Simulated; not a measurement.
# What other settings do to the phonons of MgI2 monolayer (1T)

Wanted: the effect of changed and faulty phonon settings on MgI2 monolayer (1T).

Main program and level: unnamed code; DFT LDA, scalar-relativistic, plane waves, PAW.

## Step 1: The starting structure

The cell holds 3 atoms: 1 Mg and 2 I. Cell: a = 4.071 Å, b = 4.071 Å, c = 30.400 Å, α = 90.0°, β = 90.0°, γ = 120.0°. Vacuum lies along c.

## Step 2: Linear response at the zone centre

The cell comes from relaxations at this level that are not shown. The zone centre comes first: it holds the modes that light can see, as far as symmetry allows. The response to a homogeneous field gives the Born charges and the dielectric tensor, and its change with displacement the Raman tensors.

File input.yaml:

```yaml
crystal:
  lattice:
    - [4.0713661588, 0.0, 0.0]
    - [-2.0356830794, 3.5259065216, 0.0]
    - [0.0, 0.0, 30.4]
  atoms:
    - { symbol: Mg, position: [0.0, 0.0, 0.3289473684] }
    - { symbol: I, position: [0.3333333333, 0.6666666667, 0.3834184131] }
    - { symbol: I, position: [0.6666666667, 0.3333333333, 0.2744763238] }
  periodic: [true, true, false]
kpoints:
  mp_grid: { grid: [6, 6, 1] }
hamiltonian:
  xc: lda
scf:
  occupations: { method: fixed }
output:
  eigenvalues: true
phonons:
  method: dfpt
  dielectric: true
  raman: true
```

Command:

```bash
$ dft run input.yaml --threads 4 --pin off --max-ram 14336MiB --backend cpu --events-out ev --progress --plain --runs-dir out
```

Numbers of over 12 decimals in the logs are rounded to 6 here.

Output:

```text
Warning: phonons.dielectric: true without phonons.rigid_motions: the static dielectric tensor ε⁰ will be withheld (ε∞, Z* and the rows of modes are given); for a crystal or a slab, whose only rigid motions are the translations, set phonons.rigid_motions: translations
Warning: crystal.symmetry: narrowed to the stabiliser of the run's FFT grids — unitary ops 12 → 6. A phonons.method: dfpt run fills in the rows of the dynamical matrix that it does not solve by its symmetry operations, which is exact only for operations that map its FFT grids onto themselves: filled in by any other, the frequencies could depend on the order in which like atoms are typed, or, by more than the grids' own error, on where the crystal sits among the grids' points. Excluded: 6 operations. The run can therefore solve more perturbations, solve them on more k-points, or both, and cost more. [rest of the remark cut]
Engine: dft, x86_64-unknown-linux-gnu
Pseudopotentials: kind: paw
Pseudopotential: Mg, paw, valence charge 10, recommended cutoff 420 eV (normal), Mg.paw
Pseudopotential: I, paw, valence charge 17, recommended cutoff 420 eV (normal), I.paw
Functional definition: SPW92
  exchange = slater_x
  correlation = pw_c
Crystal: 3 atoms, lattice volume = 436.400 Å³
Basis set: ecut = 420 eV, 8513 PW (Γ), exchange–correlation on 60×60×432 points (8 copies of the dense FFT grid, shifted against one another)
Bands: 27, of which v1, the nominal top of the filled ones, is band 22 counted from 1 (21 counted from 0)
Symmetry: 12 space group operations
k-points: 13 of 36 (irreducible under 2 space group operations, time reversal used)
Non-local potential: Mg, projectors of the file, l = 0: 3, l = 1: 2, l = 2: 1
Non-local potential: I, projectors of the file, l = 0: 2, l = 1: 2, l = 2: 2, l = 3: 2
PAW form: soft (Blöchl's): semilocal exchange-correlation on the pseudo side does not see the compensation charge
PAW frozen core: Mg, regenerated for the run's functional, and the local potential with it (the file was generated under x = pbe(κ = 0.804, μ = 0.219515), c = pbe(β = 0.066725))
PAW frozen core: I, regenerated for the run's functional, and the local potential with it (the file was generated under x = pbe(κ = 0.804, μ = 0.219515), c = pbe(β = 0.066725))
PAW one-centre angular grid: Mg, 110 points (default); XC on 64 Gauss nodes
PAW one-centre angular grid: I, 590 points (default); XC on 64 Gauss nodes
Initial density: superposition of atomic densities (neutral atoms: chi_scale 0, normalization atom), corrected by the library's trained network
Initial wavefunctions: pseudopotential atomic-orbital guess
Functional: x = slater, c = lda
SCF iter   1: F=—  HF=-16616.438305 eV  |F-HF|=—  |Δ(HF+E_count)|=         —  Δρ=2.39e-3  dr2=1.12e-2  ethr=1.77e-3  ⟨swp⟩=10.8  Hψ=2005  notcnv=0  defer=35
preconditioner: auto → Resta (q_TF=auto, 1.861 Å⁻¹)  ε∞=1.5  [insulator: Δε(μ)=3.515 eV  Ē_g=10.284 eV  n_scr=48 (ndim 8)  ℏωp=7.1 eV  f_vac=0.761  ε∞_Penn≈1.5  vacuum switching on, ρ_ref=7.7e-3 e/Å³]
SCF iter   2: F=—  HF=-16616.431169 eV  |F-HF|=—  |Δ(HF+E_count)|=   7.14e-3  Δρ=1.01e-3  dr2=1.84e-3  ethr=2.55e-5  ⟨swp⟩=4.8  Hψ=896  notcnv=0  defer=39
SCF iter   3: F=—  HF=-16616.431198 eV  |F-HF|=—  |Δ(HF+E_count)|=   2.84e-5  Δρ=2.97e-4  dr2=5.00e-4  ethr=4.18e-6  ⟨swp⟩=3.2  Hψ=697  notcnv=0  defer=38
SCF iter   4: F=—  HF=-16616.431159 eV  |F-HF|=—  |Δ(HF+E_count)|=   3.90e-5  Δρ=8.85e-5  dr2=5.18e-5  ethr=1.14e-6  ⟨swp⟩=4.0  Hψ=770  notcnv=0  defer=38
SCF iter   5: F=—  HF=-16616.431162 eV  |F-HF|=—  |Δ(HF+E_count)|=   2.76e-6  Δρ=1.46e-5  dr2=8.37e-7  ethr=1.18e-7  ⟨swp⟩=3.1  Hψ=493  notcnv=0  defer=38
SCF iter   6: F=—  HF=-16616.431211 eV  |F-HF|=—  |Δ(HF+E_count)|=   4.89e-5  Δρ=3.11e-6  dr2=4.61e-8  ethr=1.90e-9  ⟨swp⟩=3.7  Hψ=832  notcnv=0  defer=37
SCF iter   7: F=—  HF=-16616.431211 eV  |F-HF|=—  |Δ(HF+E_count)|=   2.22e-7  Δρ=7.13e-7  dr2=2.93e-9  ethr=1.05e-10  ⟨swp⟩=3.8  Hψ=736  notcnv=0  defer=36
SCF iter   8: F=—  HF=-16616.431211 eV  |F-HF|=—  |Δ(HF+E_count)|=   9.75e-9  Δρ=1.49e-7  dr2=1.27e-10  ethr=6.66e-12  ⟨swp⟩=3.0  Hψ=664  notcnv=0  defer=36
SCF iter   9: F=-16616.431211 eV  HF=-16616.431211 eV  |F-HF|=6.55e-11  |Δ(HF+E_count)|=   1.42e-9  Δρ=1.99e-8  dr2=1.70e-12  ethr=1.00e-12  ⟨swp⟩=34.5  Hψ=3833  notcnv=0
SCF 1 converged in 9 iterations: F = -16616.431211 eV  dr2 = 1.70e-12
  greatest PAW one-centre occupation: 1.000 electrons in one spin orbital (limit 2), on the Mg atom at site 0 (counted from 0), in its partial waves of l = 0
DFPT response loops at Γ: preconditioner auto → none (the input reference at scf.mixing.eps_inf says where Resta's filter doesn't serve); β = 0.50; Broyden in place of MSR1
── the response to a field inside a basis, on 14×14×2 k-points: an SCF that follows is theirs, and a resumed run solves both again ──
Bands: 23, of which v1, the nominal top of the filled ones, is band 22 counted from 1 (21 counted from 0)
k-points: 105 of 392 (irreducible under 2 space group operations, time reversal used)
Initial density: handed on by an earlier stage of this run
Initial wavefunctions: pseudopotential atomic-orbital guess (no wavefunctions were taken with the density)
Eigensolver: Dense (105 Hₖ)
SCF iter   1: F=—  HF=-16616.427293 eV  |F-HF|=—  |Δ(HF+E_count)|=         —  Δρ=3.30e-5  dr2=3.03e-6  ethr=1.00e-1
preconditioner: auto → Resta (q_TF=auto, 1.861 Å⁻¹)  ε∞=1.7  [insulator: Δε(μ)=3.550 eV  Ē_g=8.471 eV  n_scr=48 (ndim 8)  ℏωp=7.1 eV  f_vac=0.760  ε∞_Penn≈1.7  vacuum switching on, ρ_ref=5.2e-3 e/Å³]
SCF iter   2: F=—  HF=-16616.427293 eV  |F-HF|=—  |Δ(HF+E_count)|=   4.80e-7  Δρ=1.66e-5  dr2=6.23e-7  ethr=6.90e-9
SCF iter   3: F=—  HF=-16616.427294 eV  |F-HF|=—  |Δ(HF+E_count)|=   3.43e-7  Δρ=3.55e-6  dr2=1.42e-7  ethr=1.42e-9
SCF iter   4: F=—  HF=-16616.427294 eV  |F-HF|=—  |Δ(HF+E_count)|=   1.46e-8  Δρ=9.08e-7  dr2=3.36e-9  ethr=3.22e-10
SCF iter   5: F=—  HF=-16616.427294 eV  |F-HF|=—  |Δ(HF+E_count)|=   2.90e-9  Δρ=2.06e-7  dr2=1.39e-10  ethr=7.64e-12
SCF iter   6: F=-16616.427294 eV  HF=-16616.427294 eV  |F-HF|=9.82e-11  |Δ(HF+E_count)|=  2.87e-10  Δρ=3.56e-8  dr2=3.41e-12  ethr=1.00e-12
SCF 1 converged in 6 iterations: F = -16616.427294 eV  dr2 = 3.41e-12
DFPT response loops at Γ: mixed as the last ones told, above
DFPT response loops at Γ: mixed as the last ones told, above
SCF converged after 9 iterations
Free energy (F): -16616.431211 eV
Harris-Foulkes:  -16616.431211 eV  (|F-HF|=6.55e-11)
Internal energy: -16616.431211 eV  (E = F + TS)
E sigma→0 (E₀):  -16616.431211 eV
Fermi energy:    -6.475997 eV
--- Per-component energies (eV) ---
  E_band       = -1622.123456
  E_kinetic    = 457.299000
  E_local      = -76523.809009  (includes V_loc(G=0)·N_el)
  E_nonlocal   = -74.639595
  E_hartree    = 37842.433431
  E_xc         = -284.085960
  E_vxc        = -295.671700  (∫ρ·V_xc dr)
  E_paw        = -9592.306261  (= ΣΔE_a)
  E_vpaw       = -870.168979  (= ΣTr[D̂ρ^β])
  E_aug_tail   = 0.000105  (compensation charges beyond the density's cutoff)
  E_ewald      = 31556.964169
  E_core_change = 1.712909  (= ΣΔE_core)
  E_smearing   = -0.000000  (= −TS)
  E_closure    = 0.000000  (closes the sum)
  Σ components = -16616.431211   (vs F -16616.431211, Δ=0.00e0)
--- Band table (eV; the first three rows and the last of 13) ---
  k-point 0: bands = [... 18 lower, -6.7762, -6.7762, -6.4760, -6.4760, -2.4283, -1.6655 (-1.6655°), -0.4195 (-0.4240°), -0.3714, ... 1 higher]
  k-point 1: bands = [... 18 lower, -7.3764, -7.1327, -7.0978, -6.5800, -1.7125, -1.0882 (-1.0883°), -0.3793 (-0.3801°), -0.2831, ... 1 higher]
  k-point 2: bands = [... 18 lower, -8.1941, -7.5609, -7.1692, -6.8605, -2.4756, -1.1429, -0.6037 (-0.6037°), 0.3582, ... 1 higher]
  k-point 12: bands = [... 18 lower, -8.4695, -8.0532, -7.4957, -7.1452, -2.2129, -0.5510, -0.1259, 0.1334, ... 1 higher]
  ° read free of the cell's end (the report's vacuum.weakly_bound_levels)
--- Phonons (Γ-DFPT): 6 representative perturbations + reference, on 13 of 36 k-points (Σ response iterations 22) ---
  ASR residual: 3.203e-5 → 0.000e0 eV/Å²; symmetrization residual: 2.049e-5 eV/Å²
  The last average, over the group as it would stand without the narrowing to the FFT grids, took up to 1.276e-6 eV/Å² of the zone centre's force constants
  ASR residual per site (eV/Å²): 2.67e-5 3.20e-5 3.17e-5
  Γ frequencies (cm⁻¹): 0.00 0.00 0.00 64.64 64.64 106.36 185.28 185.28 296.83
  ε∞ (high-frequency dielectric tensor):
        1.807405    -0.000000     0.000000
       -0.000000     1.807405     0.000000
        0.000000     0.000000     1.171679
  α∞ (the layer's polarisability for a field applied outside it; Å, Gaussian; ε∞ is over the cell's 30.400 Å):
        1.953239    -0.000000     0.000000
       -0.000000     1.953239     0.000000
        0.000000     0.000000     0.415318
  ε⁰ (static dielectric tensor): not given — the deck does not say what the cell's rigid motions are, and on a molecule in a box or a wire the rigid rotations would enter the sum over the modes at Γ. For a crystal or a slab, whose only rigid motions are the translations, set phonons.rigid_motions: translations.
  Born effective charges Z* (e; rows j = field, columns β = displacement):
    site 0:
         2.44408    0.00000    0.00000
        -0.00000    2.44408   -0.00000
        -0.00000   -0.00000    0.38956
    site 1:
        -1.22204    0.00000    0.00000
        -0.00000   -1.22204    0.00000
         0.00000   -0.00000   -0.19478
    site 2:
        -1.22204   -0.00000   -0.00000
         0.00000   -1.22204    0.00000
        -0.00000    0.00000   -0.19478
  Z* charge neutrality: 7.005e-4 e pre-enforcement
  solved inside a basis spanned on kpoints, on 14×14×2 k-points: ε∞ is read to err by 3.7e-3, Z* by 1.8e-2 e (field_mesh: kpoints solves on kpoints); Z* is corrected for what the basis lacks
  Raman tensors (in the event stream and the table raman_tensors.tsv): an entry may err by 2.3e-2 Å², one of the second-order susceptibility by 1.8e-20 pm/V (basis, points and sum rule); their sum over the sites missed zero by 8.882e-16 Å² ahead of its enforcement
  optical modes at Γ without the LO–TO term, one row a degenerate level:
      ω (cm⁻¹)  modes    IR ((D/Å)²/amu)  static Raman (Å⁴/amu)  depolarisation
         64.64      2             0.0000                 0.0492           0.750
        106.36      1             0.0000                 8.3527           0.067
        185.28      2            12.4263                 0.0000               —
        296.83      1             0.1578                 0.0000               —
```

The job ended after 6.6 min (4 threads of Intel Xeon 6975P-C (Granite Rapids), shared host; peak memory 3.8 GiB; 25 min of CPU time).

In the SCF lines HF is the Harris–Foulkes energy and dr2 the Hartree energy of the density residual, in eV; the loop may stop once dr2 is under the threshold and the program's other checks hold. Hψ counts applications of the Hamiltonian.

This step gave:

| Property | Result |
| --- | --- |
| gap on the k-mesh | 3.524 eV |
| sum-rule residual before enforcement | 3.20e-5 eV/Å² |
| miss of the charge sum rule | 7.00e-4 e |
| estimated error of the dielectric tensor | 0.003658 |
| estimated error of the Born charges | 0.01795 e |
| point group | -3m |
| area per atom | 4.785 Å² |
| highest optical mode at the zone centre (no LO-TO term) | 296.8 cm⁻¹ |
| lowest optical zone-centre mode | 64.64 cm⁻¹ |
| largest Born charge (third of the trace) | 1.759 e |

Without the LO-TO term. Patterns of degenerate modes are one choice out of their space. The modes at Γ (shares of kinetic energy by element, %):

```tsv
mode	frequency (cm⁻¹)	symmetry	Mg %	I %
1	0.0	acoustic	9	91
2	0.0	acoustic	9	91
3	0.0	acoustic	9	91
4	64.6	Eg	0	100
5	64.6	Eg	0	100
6	106.4	A1g	0	100
7	185.3	Eu	91	9
8	185.3	Eu	91	9
9	296.8	A2u	91	9
```

Displacements in mode 5 (64.6 cm⁻¹), the largest set to 1:
```
Mg1  0.00  0.00  0.00
I2   0.59 -1.00  0.00
I3  -0.59  1.00  0.00
```

Displacements in mode 9 (296.8 cm⁻¹), the largest set to 1:
```
Mg1  0.00  0.00  1.00
I2   0.00  0.00 -0.10
I3   0.00  0.00 -0.10
```

Before it was imposed, the acoustic sum rule was missed by 3.2e-5 eV/Å² and the charge sum rule by 7.0e-4 e. Small misses are needed for a sound result but don't prove that mesh and cutoff are converged. The lowest optical mode is real, 64.6 cm⁻¹.

## Step 3: The dispersion

Stability and thermal properties need the whole zone. Linear response on a 3×3×1 q mesh gives force constants as far as a supercell of that size would, and the tensors from the zone-centre run are typed in so that the long-range dipole term is interpolated apart.

input.yaml, the sections that differ from step 2:

```yaml
phonons:
  method: dfpt
  qmesh: [3, 3, 1]
  temperatures: { t_max: 1000, t_step: 50 }
  qpath:
    path:
      - [0.0, 0.0, 0.0]
      - [0.5, 0.0, 0.0]
      - [0.33333333, 0.33333333, 0.0]
      - [0.0, 0.0, 0.0]
    npoints: 10
  isolated: true
  non_analytic_term:
    high_frequency_dielectric_tensor: [[1.8074, 0.0, 0.0], [0.0, 1.8074, 0.0], [0.0, 0.0, 1.1717]]
    born_effective_charges:
      - { species: Mg, tensor: [[2.4441, 0.0, 0.0], [0.0, 2.4441, 0.0], [0.0, 0.0, 0.3896]] }
      - { species: I, tensor: [[-1.222, 0.0, 0.0], [0.0, -1.222, 0.0], [0.0, 0.0, -0.1948]] }
      - { species: I, tensor: [[-1.222, 0.0, 0.0], [0.0, -1.222, 0.0], [0.0, 0.0, -0.1948]] }
    source: "zone-centre run at this cell"
# crystal, kpoints, hamiltonian, scf, output: as in step 2
```

Output:

```text
Warning: phonons: the dynamical matrix that this run interpolates holds no multipole term above the dipole-dipole one, and a site of this crystal is no centre of inversion, so its interpolated transverse optical and acoustic branches and sound speeds can stay off near Gamma, and the density of states and the thermodynamics with them. What a run solves at a wave vector of phonons.qpoints, Gamma apart, where the deck admits one, is free of this, and under fd what a larger phonons.supercell samples
[...]
Crystal: 3 atoms, lattice volume = 436.400 Å³
Basis set: ecut = 420 eV, 8513 PW (Γ), exchange–correlation on 60×60×432 points (8 copies of the dense FFT grid, shifted against one another)
Bands: 27, of which v1, the nominal top of the filled ones, is band 22 counted from 1 (21 counted from 0)
Symmetry: 12 space group operations
k-points: 7 of 36 (irreducible under 6 space group operations, time reversal used)
[...]
SCF iter   1: F=—  HF=-16616.438160 eV  |F-HF|=—  |Δ(HF+E_count)|=         —  Δρ=2.39e-3  dr2=1.12e-2  ethr=1.77e-3  ⟨swp⟩=10.1  Hψ=1023  notcnv=0  defer=18
[...]
SCF iter   9: F=-16616.431211 eV  HF=-16616.431211 eV  |F-HF|=1.60e-10  |Δ(HF+E_count)|=   1.30e-9  Δρ=1.83e-8  dr2=1.66e-12  ethr=1.00e-12  ⟨swp⟩=35.7  Hψ=2016  notcnv=0
SCF 1 converged in 9 iterations: F = -16616.431211 eV  dr2 = 1.66e-12
[...]
NSCF: frozen V_eff on 7 k-points
[...]
DFPT response loops at q = (0, 0, 0) (fractional): preconditioner auto → none (the input reference at scf.mixing.eps_inf says where Resta's filter doesn't serve); β = 0.50; Broyden in place of MSR1
[...]
SCF converged after 9 iterations
Free energy (F): -16616.431211 eV
[...]
Internal energy: -16616.431211 eV  (E = F + TS)
E sigma→0 (E₀):  -16616.431211 eV
Fermi energy:    -6.475997 eV
[...]
--- Band table (eV; the first three rows and the last of 7) ---
  k-point 0: bands = [... 18 lower, -6.7762, -6.7762, -6.4760, -6.4760, -2.4283, -1.6655 (-1.6655°), -0.4195 (-0.4240°), -0.3714, ... 1 higher]
  k-point 1: bands = [... 18 lower, -7.3764, -7.1327, -7.0978, -6.5800, -1.7125, -1.0882 (-1.0883°), -0.3793 (-0.3801°), -0.2831, ... 1 higher]
  k-point 2: bands = [... 18 lower, -8.1941, -7.5609, -7.1692, -6.8605, -2.4756, -1.1429, -0.6037 (-0.6037°), 0.3582, ... 1 higher]
  k-point 6: bands = [... 18 lower, -9.1690, -8.6423, -7.3775, -7.3775, -2.0932, -0.1407, -0.1407, 1.5222, ... 1 higher]
  ° read free of the cell's end (the report's vacuum.weakly_bound_levels)
--- Phonons (Γ-DFPT): 6 representative perturbations + reference (Σ response iterations 22) ---
  ASR residual: 2.948e-5 → 0.000e0 eV/Å²; symmetrization residual: 6.237e-6 eV/Å²
[...]
ASR residual per site (eV/Å²): 1.66e-5 2.72e-5 2.95e-5
  Γ frequencies (cm⁻¹): 0.00 0.00 0.00 64.64 64.64 106.36 185.28 185.28 296.83
--- Phonons (arbitrary-q DFPT): 3 irreducible q on the 3×3×1 mesh ---
  q = [0.0000, 0.0000, 0.0000] (star 1, of the zone-centre solve; hermiticity 1.74e-6, symmetrization 4.30e-12, taken by the last average 1.11e-6): -0.00 0.00 0.00 64.64 64.64 106.36 185.28 185.28 296.83
  q = [0.0000, 0.3333, 0.0000] (star 6, 9 solved perturbations on 21 of 36 k-point pairs; hermiticity 1.39e-6, symmetrization 4.53e-10, taken by the last average 1.19e-6): 40.46 49.11 67.94 74.80 93.65 102.45 185.69 199.87 261.52
  q = [0.3333, 0.3333, 0.0000] (star 2, 6 solved perturbations in 93 linear systems a pass and spin channel, the states on 21 of 36 k-point pairs; hermiticity 3.07e-6, symmetrization 5.93e-7, taken by the last average 7.87e-7): 60.52 72.56 72.56 88.95 88.95 99.12 182.45 220.97 220.97
  sum rule: each row above includes the acoustic sum rule's correction from the zone centre's row sums; it moved no ω² by more than (0.43 cm⁻¹)²
  mesh force constants: q→R imaginary residual 1.48e-16; ASR residual 2.948e-5 → 0.000e0 eV/Å²; symmetrization residual 3.109e-15 eV/Å²
  interpolated dispersion: 31 rows × 9 modes
  density of states and harmonic sums: on the 18×18×1 q-mesh, interpolated from the force constants of a 3×3×1 supercell (with the dipole–dipole term of supplied tensors)
  largest difference from the sums on the solved wave vectors: F 9.06e-2 eV, S 1.14e-4 and C_V 2.31e-5 eV/K
  zero-point energy: 0.066512 eV/cell   skipped modes (ω ≤ 0): 6, of them read as no rigid motion or as one in doubt: 3 (5.556e-2 modes/cell left out, lowest -6.96 cm⁻¹)   left out of the sums: 7.20e-3 of the cell's modes: C_V's classical limit lies that fraction below 3 k_B per atom; for a crystal, a wire or a layer, F and S can be off by more, and a phonons.interpolated_qmesh denser along its periods is the remedy for the sampling
```

It took 68 s on 4 threads; peak memory 1.4 GiB; 4.1 min of CPU time.

Numbers from this step:

```yaml
sum_rule_residual_before_enforcement: 2.95e-5 eV/Å²
lowest_frequency_on_the_path: -6.759 cm⁻¹
highest_frequency_on_the_path_or_at_a_solved_wavevector: 296.8 cm⁻¹
lowest_mode_on_the_q_mesh_acoustic_modes_at_gamma_apart: 40.46 cm⁻¹
```

Frequencies (cm⁻¹) solved at each irreducible wavevector; negative means imaginary. Frequencies by wavevector, by row:

```tsv
q in reciprocal lattice units	star	mode 1	mode 2	mode 3	mode 4	mode 5	mode 6	mode 7	mode 8	mode 9
0 0 0	1	0	0	0	64.6	64.6	106.4	185.3	185.3	296.8
0 0.3333 0	6	40.5	49.1	67.9	74.8	93.7	102.5	185.7	199.9	261.5
0.3333 0.3333 0	2	60.5	72.6	72.6	89	89	99.1	182.4	221	221
```

Symmetry leaves 3 wavevectors to solve. The lowest mode among them, the acoustic zeros apart, lies at q = (0, 0.333, 0) and is real, 40.5 cm⁻¹. Between them the interpolated path dips to 7i cm⁻¹.

[end of part 1 of 2]

[Logs are printed without paths, hosts, clocks, repeated set-up lines and the standing remarks that a program may print on its own settings, such as how far it seeks lower states.]

[Hosts, paths, dates, database ids (printed as entryN), source tags and the programs' standing remarks are cut or masked in the printed files.]
